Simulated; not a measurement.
# HfB2/SiC/Mg: conductance for both polarities, part 2 of 6

Both polarities of the barrier in HfB2/SiC/Mg, relaxed and compared. The lower electrode is HfB2 AlB2(0001), the upper one Mg hcp(0001); the barrier is SiC zinc blende(111) (whole bilayers). In the first transport cell, after relaxation, the nearest pair of electrode and barrier is Hf–C at 2.19 Å, along the normal, at the lower face and Mg–Si at 3.02 Å, at a slant, at the upper one. All share a net of side 3.15 Å, which strains the lower electrode by +0.0 %, the upper one by -1.2 % and the barrier by +1.7 %, against typed lattice constants near PBE's. The first steps treat the bulk electrodes alone.

PBE DFT, plane waves, PAW files (the session's first sound run).

So far: The starting structure; Layer spacing of the electrode, 3 atoms, electrode HfB2 AlB2(0001); Layer spacing of the electrode, 2 atoms, electrode Mg hcp(0001).

### 4. Relaxation, box 41.6 Å, polarity C face on the lower electrode

System of this step: HfB2/SiC/Mg. The cell holds 18 atoms: 4 B, 2 Hf, 4 C, 4 Si and 4 Mg. Its edges and angles: a = 3.150 Å, b = 3.150 Å, c = 41.585 Å, α = 90.0°, β = 90.0°, γ = 120.0°. Vacuum lies along c.

Tunnelling depends exponentially on distance, so the interfaces are relaxed first. A short slab in vacuum serves: only the barrier and the layers next to it are taken over, and later cells can add or drop layers in the barrier's middle. The dipole correction removes the field that unlike faces would set up across the vacuum.

Contents of input.yaml:

```yaml
crystal:
  lattice:
    - [3.15, 0.0, 0.0]
    - [-1.575, 2.7279800219, 0.0]
    - [0.0, 0.0, 41.5845759496]
  atoms:
    - { symbol: B, position: [0.33333333, 0.66666667, 0.1923790208] }
    - { symbol: B, position: [0.66666667, 0.33333333, 0.1923790208] }
    - { symbol: Hf, position: [0.0, 0.0, 0.2343416947] }
    - { symbol: B, position: [0.33333333, 0.66666667, 0.2763043686] }
    - { symbol: B, position: [0.66666667, 0.33333333, 0.2763043686] }
    - { symbol: Hf, position: [0.0, 0.0, 0.3182670425] }
    - { symbol: C, position: [0.0, 0.0, 0.3798283291] }
    - { symbol: Si, position: [0.33333333, 0.66666667, 0.3948493741] }
    - { symbol: C, position: [0.33333333, 0.66666667, 0.439912509] }
    - { symbol: Si, position: [0.66666667, 0.33333333, 0.454933554] }
    - { symbol: C, position: [0.66666667, 0.33333333, 0.499996689] }
    - { symbol: Si, position: [0.0, 0.0, 0.5150177339] }
    - { symbol: C, position: [0.0, 0.0, 0.5600808689] }
    - { symbol: Si, position: [0.33333333, 0.66666667, 0.5751019139] }
    - { symbol: Mg, position: [0.66666667, 0.33333333, 0.6187689323] }
    - { symbol: Mg, position: [0.33333333, 0.66666667, 0.6817196146] }
    - { symbol: Mg, position: [0.66666667, 0.33333333, 0.7446702969] }
    - { symbol: Mg, position: [0.33333333, 0.66666667, 0.8076209792] }
kpoints:
  mp_grid: { grid: [8, 8, 1] }
scf:
  occupations: { method: fermi_dirac, width: 0.1 }
  max_iter: 150
hamiltonian:
  xc: pbe
efield:
  axis: 3
  dipole_correction: true
relax:
  f_tol: 0.04
  max_steps: 90
output:
  forces: true
```

Command:

```bash
$ dft run input.yaml --threads 4 --pin off --max-ram 10240MiB --backend cpu --events-out ev --progress --plain --runs-dir out
```

Numbers of over 12 decimals in the logs are rounded to 6 here.

The program printed:

```text
[...]
Crystal: 18 atoms, lattice volume = 357.342 Å³
Basis set: ecut = 420 eV, 6919 PW (Γ), exchange–correlation on 48×48×576 points (8 copies of the dense FFT grid, shifted against one another)
Bands: 86, of which v1, the nominal top of the filled ones, is band 68 counted from 1 (67 counted from 0)
Symmetry: 6 space group operations
[...]
k-points: 10 of 64 (time reversal used)
[...]
SCF iter   1: F=—  HF=-43310.683936 eV  |F-HF|=—  |Δ(HF+E_count)|=         —  Δρ=8.65e-3  dr2=3.40e1  ethr=1.77e-3  p=0.090 e·Å  D=4.57e-2 V/Å  ΔV_dip=-1.90 eV  dr2_dipole=2.72e1  V_vac-E_F(+/−)=3.89/5.78 eV  ⟨swp⟩=13.7  Hψ=5186  notcnv=0  defer=25
efield: sawtooth ramp at fractional position 0.9500 (placed from the atoms, in the widest stretch of the axis that holds none; the zero of the levels goes with the place), width 0.1000; the density the first Hamiltonian is built on has a dipole p = 0.090 e·Å; the dipole correction subtracts the counter field D = 4.57e-2 V/Å, which shifts the + side's vacuum level by -1.90 eV against the − side's; the planar-averaged density in the ramp window peaks in size at 1.1e-4 e/Å³
[...]
SCF iter   2: F=—  HF=-43310.657325 eV  |F-HF|=—  |Δ(HF+E_count)|=   2.66e-2  Δρ=1.18e-2  dr2=4.44e1  ethr=1.77e-3  p=0.152 e·Å  D=7.69e-2 V/Å  ΔV_dip=-3.20 eV  dr2_dipole=5.01e1  V_vac-E_F(+/−)=3.51/6.71 eV  ⟨swp⟩=3.7  Hψ=1241  notcnv=0  defer=41
[...]
SCF iter   8: F=-43310.273238 eV  HF=-43310.273246 eV  |F-HF|=7.63e-6  |Δ(HF+E_count)|=   4.75e-7  Δρ=1.45e-5  dr2=5.60e-6  ethr=2.94e-8  p=0.115 e·Å  D=5.80e-2 V/Å  ΔV_dip=-2.41 eV  dr2_dipole=3.03e-6  V_vac-E_F(+/−)=3.82/6.24 eV  ⟨swp⟩=4.4  Hψ=2685  notcnv=0
WARN: efield: at this solve's end the planar-averaged density reaches 1.55e-5 e/Å³ inside the ramp window [0.9260, 0.0740] (bound 1e-5 e/Å³); the window's nearer edge stands 4.92 Å from this solve's nearest atom along the axis. Its work functions, free energy, forces, stress, dipole, levels and responses can be off, and this figure does not tell by how much. A short vacuum, a low `basis.ecutwfc` or `basis.ecutrho_ratio` and negative occupations (`scf.occupations.method`) can put density there. See the manual's quickstart, § The vacuum guard
SCF 1 converged in 8 iterations: F = -43310.273238 eV  dr2 = 5.60e-6
[...]
relax step   1: F+E_penalty+E_count = -43310.27323804 eV  Δ(F+E_penalty+E_count) = +0.000e0 eV  max|allowed force component| = 2.394e0 eV/Å  Δτ_max = 0.0000 Å  (8 SCF iters, dr2 threshold 4.00e-5 eV, accepted)
[...]
SCF iter   1: F=—  HF=-43311.464870 eV  |F-HF|=—  |Δ(HF+E_count)|=         —  Δρ=1.41e-2  dr2=3.13e0  ethr=2.26e-3  p=0.115 e·Å  D=5.80e-2 V/Å  ΔV_dip=-2.41 eV  dr2_dipole=1.59e0  V_vac-E_F(+/−)=3.79/6.21 eV  ⟨swp⟩=1.0  Hψ=3475  notcnv=0  defer=42
efield: sawtooth ramp at fractional position 0.9500 (handed on by an earlier solve), width 0.1000; the density the first Hamiltonian is built on has a dipole p = 0.115 e·Å; the dipole correction subtracts the counter field D = 5.80e-2 V/Å, which shifts the + side's vacuum level by -2.41 eV against the − side's; the planar-averaged density in the ramp window peaks in size at 1.5e-5 e/Å³
[...]
SCF iter   2: F=—  HF=-43311.344154 eV  |F-HF|=—  |Δ(HF+E_count)|=   1.21e-1  Δρ=8.73e-3  dr2=6.98e-1  ethr=2.26e-3  p=0.107 e·Å  D=5.41e-2 V/Å  ΔV_dip=-2.25 eV  dr2_dipole=1.07e-1  V_vac-E_F(+/−)=3.81/6.06 eV  ⟨swp⟩=3.1  Hψ=1472  notcnv=0  defer=41
[...]
SCF iter   7: F=-43311.183238 eV  HF=-43311.183265 eV  |F-HF|=2.66e-5  |Δ(HF+E_count)|=   1.10e-5  Δρ=5.19e-5  dr2=2.94e-5  ethr=7.35e-8  p=0.106 e·Å  D=5.35e-2 V/Å  ΔV_dip=-2.22 eV  dr2_dipole=3.88e-8  V_vac-E_F(+/−)=3.82/6.04 eV  ⟨swp⟩=4.1  Hψ=3582  notcnv=0
[...]
SCF 2 converged in 7 iterations: F = -43311.183238 eV  dr2 = 2.94e-5
relax step   2: F+E_penalty+E_count = -43311.18323815 eV  Δ(F+E_penalty+E_count) = -9.100e-1 eV  max|allowed force component| = 9.024e-1 eV/Å  Δτ_max = 0.1945 Å  (7 SCF iters, dr2 threshold 1.00e-4 eV, accepted)
[...]
SCF iter   7: F=-43311.457364 eV  HF=-43311.457378 eV  |F-HF|=1.35e-5  |Δ(HF+E_count)|=   1.67e-5  Δρ=8.71e-5  dr2=2.77e-5  ethr=3.74e-8  p=0.106 e·Å  D=5.36e-2 V/Å  ΔV_dip=-2.23 eV  dr2_dipole=1.08e-5  V_vac-E_F(+/−)=3.80/6.02 eV  ⟨swp⟩=4.1  Hψ=3865  notcnv=0
[...]
SCF 3 converged in 7 iterations: F = -43311.457364 eV  dr2 = 2.77e-5
[...]
relax step   3: F+E_penalty+E_count = -43311.45736429 eV  Δ(F+E_penalty+E_count) = -2.741e-1 eV  max|allowed force component| = 5.246e-1 eV/Å  Δτ_max = 0.1936 Å  (7 SCF iters, dr2 threshold 5.09e-5 eV, accepted)
[...]
relax step   4: F+E_penalty+E_count = -43311.49119013 eV  Δ(F+E_penalty+E_count) = -3.383e-2 eV  max|allowed force component| = 1.115e-1 eV/Å  Δτ_max = 0.1945 Å  (7 SCF iters, dr2 threshold 3.91e-5 eV, accepted)
SCF iter   1: F=—  HF=-43311.494234 eV  |F-HF|=—  |Δ(HF+E_count)|=         —  Δρ=9.42e-4  dr2=2.03e-2  ethr=8.55e-5  p=0.107 e·Å  D=5.42e-2 V/Å  ΔV_dip=-2.26 eV  dr2_dipole=1.69e-3  V_vac-E_F(+/−)=3.76/6.02 eV  ⟨swp⟩=3.2  Hψ=1597  notcnv=0  defer=48
[...]
SCF iter   8: F=-43311.492580 eV  HF=-43311.492580 eV  |F-HF|=3.77e-8  |Δ(HF+E_count)|=   1.34e-8  Δρ=1.82e-6  dr2=4.57e-8  ethr=7.35e-11  p=0.107 e·Å  D=5.43e-2 V/Å  ΔV_dip=-2.26 eV  dr2_dipole=3.23e-8  V_vac-E_F(+/−)=3.76/6.02 eV  ⟨swp⟩=5.2  Hψ=3164  notcnv=0
[...]
SCF 5 converged in 8 iterations: F = -43311.492580 eV  dr2 = 4.57e-8
relax step   5: F+E_penalty+E_count = -43311.49258036 eV  Δ(F+E_penalty+E_count) = -1.390e-3 eV  max|allowed force component| = 2.829e-2 eV/Å  Δτ_max = 0.0148 Å  (8 SCF iters, accepted)
SCF converged after 8 iterations
Free energy (F): -43311.492580 eV
[...]
Internal energy: -43311.331568 eV  (E = F + TS)
E sigma→0 (E₀):  -43311.412074 eV
Entropy (-TS):   -0.161012 eV (-8.945 meV/atom)
Fermi energy:    5.472829 eV
Dipole field:    D = 0.054476 V/Å  (p = 0.107578 e·Å, saw-weighted, corrected)
Work function:   Φ+ = 3.7569 eV   Φ− = 6.0228 eV
Levels:          The Fermi level and band energies are counted from a zero that moves with the ramp; work functions are not
Vacuum region:   at the solve's end the planar-averaged density reaches 3.04e-5 e/Å³ inside the ramp window [0.9260, 0.0740] (bound 1e-5 e/Å³)
[...]
--- Forces (eV/Å), atoms counted from 1 ---
  atom   1  B      0.00000000     0.00000000    -0.00018383
  atom   2  B      0.00000000    -0.00000000     0.00911465
  atom   3  Hf    -0.00000000    -0.00000000    -0.01427049
  atom   4  B      0.00000000     0.00000000     0.00695886
  atom   5  B      0.00000000    -0.00000000    -0.00543039
  atom   6  Hf     0.00000000     0.00000000    -0.00122623
  atom   7  C      0.00000000     0.00000000     0.01727142
  atom   8  Si     0.00000000    -0.00000000    -0.02829337
  atom   9  C      0.00000000     0.00000000     0.00068614
  atom  10  Si     0.00000000    -0.00000000    -0.00512734
  atom  11  C      0.00000000     0.00000000    -0.00735719
  atom  12  Si     0.00000000    -0.00000000     0.00938080
  atom  13  C     -0.00000000     0.00000000    -0.00447937
  atom  14  Si     0.00000000    -0.00000000     0.02146824
  atom  15  Mg    -0.00000000     0.00000000    -0.00156850
  atom  16  Mg     0.00000000    -0.00000000     0.00156822
  atom  17  Mg     0.00000000     0.00000000     0.00134910
  atom  18  Mg     0.00000000    -0.00000000     0.00011798
  max |Σ_I F_I| component: 2.13e-5 eV/Å
--- Relaxed structure (5 steps of the walk, 5 accepted, 0 SCFs on fresh bases) ---
  F+E_penalty+E_count = -43311.49258036 eV   max|allowed force component| = 2.829e-2 eV/Å
  atoms:
    - { symbol: B, position: [0.333333, 0.666667, 0.196637] }
    - { symbol: B, position: [0.666667, 0.333333, 0.196625] }
    - { symbol: Hf, position: [1.4775299806572124e-17, -1.7850898405995716e-17, 0.235701] }
    - { symbol: B, position: [0.333333, 0.666667, 0.278530] }
    - { symbol: B, position: [0.666667, 0.333333, 0.278553] }
[...]
- { symbol: C, position: [1.2629897551000524e-17, -2.2141702917138913e-17, 0.373582] }
    - { symbol: Si, position: [0.333333, 0.666667, 0.387311] }
    - { symbol: C, position: [0.333333, 0.666667, 0.433632] }
    - { symbol: Si, position: [0.666667, 0.333333, 0.448094] }
    - { symbol: C, position: [0.666667, 0.333333, 0.494176] }
    - { symbol: Si, position: [1.259118360932082e-17, -2.2219130800498323e-17, 0.508634] }
    - { symbol: C, position: [1.2871135201739947e-17, -2.165922761566007e-17, 0.554690] }
    - { symbol: Si, position: [0.333333, 0.666667, 0.569818] }
    - { symbol: Mg, position: [0.666667, 0.333333, 0.627691] }
    - { symbol: Mg, position: [0.333333, 0.666667, 0.690221] }
    - { symbol: Mg, position: [0.666667, 0.333333, 0.752209] }
    - { symbol: Mg, position: [0.333333, 0.666667, 0.815573] }
```

Run time: 37 s. Hardware: 4 threads of Arm Neoverse V1, shared host; peak memory 1 GiB.

Relaxation path:

```tsv
step	energy less that of the first step (eV)	largest force component (eV/Å)
1	0.0000	2.3939
2	-0.9100	0.9024
3	-1.1841	0.5246
4	-1.2180	0.1115
5	-1.2193	0.0283
```

The run keeps the 6 symmetry operations that it works with, so distortions that break them were not tested.

The atoms that moved most (Å):

```tsv
atom	dx	dy	dz	length
Mg15	0.000	0.000	0.371	0.371
Mg16	0.000	0.000	0.354	0.354
Mg18	0.000	0.000	0.331	0.331
Mg17	0.000	0.000	0.314	0.314
Si8	0.000	0.000	-0.313	0.313
Si10	0.000	0.000	-0.284	0.284
Si12	0.000	0.000	-0.265	0.265
C9	0.000	0.000	-0.261	0.261
```

The relaxed structure:

```cif
data_structure
_symmetry_space_group_name_H-M 'P 1'
_symmetry_Int_Tables_number 1
_cell_length_a 3.1500
_cell_length_b 3.1500
_cell_length_c 41.5846
_cell_angle_alpha 90.000
_cell_angle_beta 90.000
_cell_angle_gamma 120.000
_cell_volume 357.34
loop_
_atom_site_label
_atom_site_type_symbol
_atom_site_fract_x
_atom_site_fract_y
_atom_site_fract_z
_atom_site_occupancy
B1 B 0.33333 0.66667 0.19664 1
B2 B 0.66667 0.33333 0.19662 1
Hf3 Hf 0.00000 0.00000 0.23570 1
B4 B 0.33333 0.66667 0.27853 1
B5 B 0.66667 0.33333 0.27855 1
Hf6 Hf 0.00000 0.00000 0.32080 1
C7 C 0.00000 0.00000 0.37358 1
Si8 Si 0.33333 0.66667 0.38731 1
C9 C 0.33333 0.66667 0.43363 1
Si10 Si 0.66667 0.33333 0.44809 1
C11 C 0.66667 0.33333 0.49418 1
Si12 Si 0.00000 0.00000 0.50863 1
C13 C 0.00000 0.00000 0.55469 1
Si14 Si 0.33333 0.66667 0.56982 1
Mg15 Mg 0.66667 0.33333 0.62769 1
Mg16 Mg 0.33333 0.66667 0.69022 1
Mg17 Mg 0.66667 0.33333 0.75221 1
Mg18 Mg 0.33333 0.66667 0.81557 1
```

This step gave:

| Item | Value |
| --- | --- |
| free energy | -43311.4926 eV |
| Fermi energy | 5.473 eV |

The largest force component on a free atom ends at 0.028 eV/Å. At one or more of this run's solves the program warned of density in the dipole ramp over its bound, where dipole, forces and levels can be off.

(Continued in part 3 of 6.)

[Logs are printed without paths, hosts, clocks, repeated set-up lines and the standing remarks that a program may print on its own settings, such as how far it seeks lower states.]

[Hosts, paths, dates, database ids (printed as entryN), source tags and the programs' standing remarks are cut or masked in the printed files.]
